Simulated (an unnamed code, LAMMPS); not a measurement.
# Liquid Mg44Si45Fe11 (at. %) from a run at 1500 K (62 atoms): atom by atom

Geometry: the frame at 60 fs of a trajectory (instantaneous temperature 527 K). Computed with the unnamed code: Kohn-Sham DFT, PBE, PAW (set soft_2), plane waves; cutoff 420 eV, Γ point, gaussian smearing of 0.05 eV, spin polarised, started with 7 parallel moments, ending at 14.0 μB in the cell; density 2.05 g/cm³.

Extended XYZ; positions in Å, forces in eV/Å:

```xyz
62
Lattice="11.404 0.000 0.000 0.000 11.404 0.000 0.000 0.000 11.404" Properties=species:S:1:pos:R:3:forces:R:3 pbc="T T T"
Mg 9.931 5.954 11.306 0.363 0.842 -0.065
Mg 5.551 4.075 0.787 -0.480 -1.236 -0.601
Mg 5.014 1.906 9.073 -0.272 0.065 0.178
Mg 0.735 1.343 2.929 -0.262 0.223 -0.040
Mg 6.650 6.461 0.803 0.484 1.101 0.260
Mg 8.925 2.698 7.803 1.156 -0.462 0.240
Mg 4.952 0.038 1.597 -0.521 -0.020 -0.506
Mg 4.809 4.879 5.725 -0.623 -0.057 0.459
Mg 2.791 4.993 2.641 0.054 0.212 0.380
Mg 11.138 9.716 1.819 -0.450 -0.140 -0.021
Mg 6.737 7.164 6.173 0.272 0.272 0.138
Mg 1.715 5.328 11.227 0.336 -0.503 0.565
Mg 2.672 0.050 6.014 0.159 -0.482 -0.207
Mg 2.735 2.554 4.608 0.806 0.486 0.171
Mg 9.200 3.246 0.317 0.136 0.155 -0.151
Mg 0.488 1.881 7.042 -0.174 -0.012 0.098
Mg 1.689 4.791 6.922 0.224 0.300 0.256
Mg 2.589 8.890 3.479 0.045 -0.258 0.002
Mg 10.979 8.694 8.000 0.374 0.572 -0.223
Mg 9.570 5.890 8.123 -0.149 -0.263 0.346
Mg 2.241 0.344 10.722 -0.033 1.616 -0.196
Mg 10.137 8.005 4.222 0.529 -0.350 0.842
Mg 4.960 5.753 8.908 -0.193 -0.058 -0.066
Mg 2.168 8.882 10.728 -0.484 -0.625 -0.019
Mg 4.069 9.653 8.108 -0.195 -0.261 -0.159
Mg 6.615 10.615 8.791 0.645 -0.096 -0.252
Mg 8.015 10.437 0.226 0.304 -0.343 0.247
Si 3.083 2.750 1.052 -0.302 0.114 -0.549
Si 8.941 10.928 7.243 -0.181 -0.168 -0.085
Si 11.240 2.144 9.893 0.495 0.105 -0.355
Si 10.163 0.827 1.190 -0.047 -0.072 -0.411
Si 6.852 1.000 3.235 -0.613 -0.669 0.528
Si 9.879 4.959 3.581 -0.340 -0.683 0.073
Si 7.636 10.106 3.358 -0.159 -0.049 -0.088
Si 7.172 1.676 0.983 0.271 0.154 0.528
Si 11.331 4.407 1.748 -0.251 -0.186 0.010
Si 4.927 8.604 1.597 -0.193 0.163 0.483
Si 7.627 1.471 10.116 0.056 0.379 -0.598
Si 3.967 7.929 5.909 -0.740 -0.824 0.645
Si 0.828 6.488 9.224 -0.492 0.726 -0.562
Si 5.302 8.661 4.170 0.500 1.005 -0.648
Si 10.310 8.824 10.808 -0.070 -0.312 0.129
Si 1.582 10.955 8.399 -0.462 -0.266 -0.358
Si 1.368 7.352 5.477 -0.027 -0.158 -0.027
Si 5.871 4.316 3.391 0.523 -0.007 -0.460
Si 7.284 4.262 9.281 -0.205 0.176 0.063
Si 5.461 0.587 6.466 0.510 0.069 -0.453
Si 2.755 3.329 9.680 -0.477 -0.429 0.439
Si 9.360 10.592 4.938 0.612 0.394 0.020
Si 2.174 10.689 1.567 0.742 -0.294 0.517
Si 9.978 2.639 4.854 -0.689 -0.114 -0.376
Si 6.470 2.869 7.042 -0.600 0.178 -0.788
Si 7.641 5.965 3.704 0.226 0.179 -0.137
Si 10.653 5.580 5.745 0.397 0.231 -0.151
Si 8.470 8.118 2.220 -0.278 -0.495 -0.682
Fe 9.205 0.856 3.286 0.210 -0.477 0.074
Fe 5.902 2.415 4.701 -0.336 0.157 0.765
Fe 7.873 1.268 5.702 0.024 -0.431 -0.380
Fe 7.642 4.128 5.297 -0.054 -0.418 -0.416
Fe 4.910 11.204 4.263 1.035 0.241 0.705
Fe 8.053 2.900 3.011 -0.176 0.916 0.460
Fe 7.100 10.196 5.639 -0.960 0.189 0.408
```

In the spin-polarised runs the search for a state of lower energy was switched off. The network of bonds at the start is that of the classical potential that made the cell, and needn't be the one that DFT or experiment would give. The run was spin polarised, started with 7 parallel moments, ending at 14.0 μB in the cell; that starting order needn't be the real material's, and it bears on forces, charges and levels. Only the Γ point is sampled, in a cell whose shortest periodic width is 11 Å.

The r.m.s. force component is 0.444 eV/Å; the longest force, 1.63 eV/Å, acts on Mg21. The energy lies 64.2 meV/atom below that of the first step of this run.

Cost of the run (unnamed code, dynamics of 90 steps, PBE, spin-polarised, Mg27Fe7Si28, 62 atoms, k-mesh 1×1×1, cutoff 420 eV): 46 min of wall time on 8 threads of Arm Neoverse V1, shared host.

[Logs are printed without paths, hosts, clocks, repeated set-up lines and the standing remarks that a program may print on its own settings, such as how far it seeks lower states.]

[Hosts, paths, dates, database ids (printed as entryN), source tags and the programs' standing remarks are cut or masked in the printed files.]
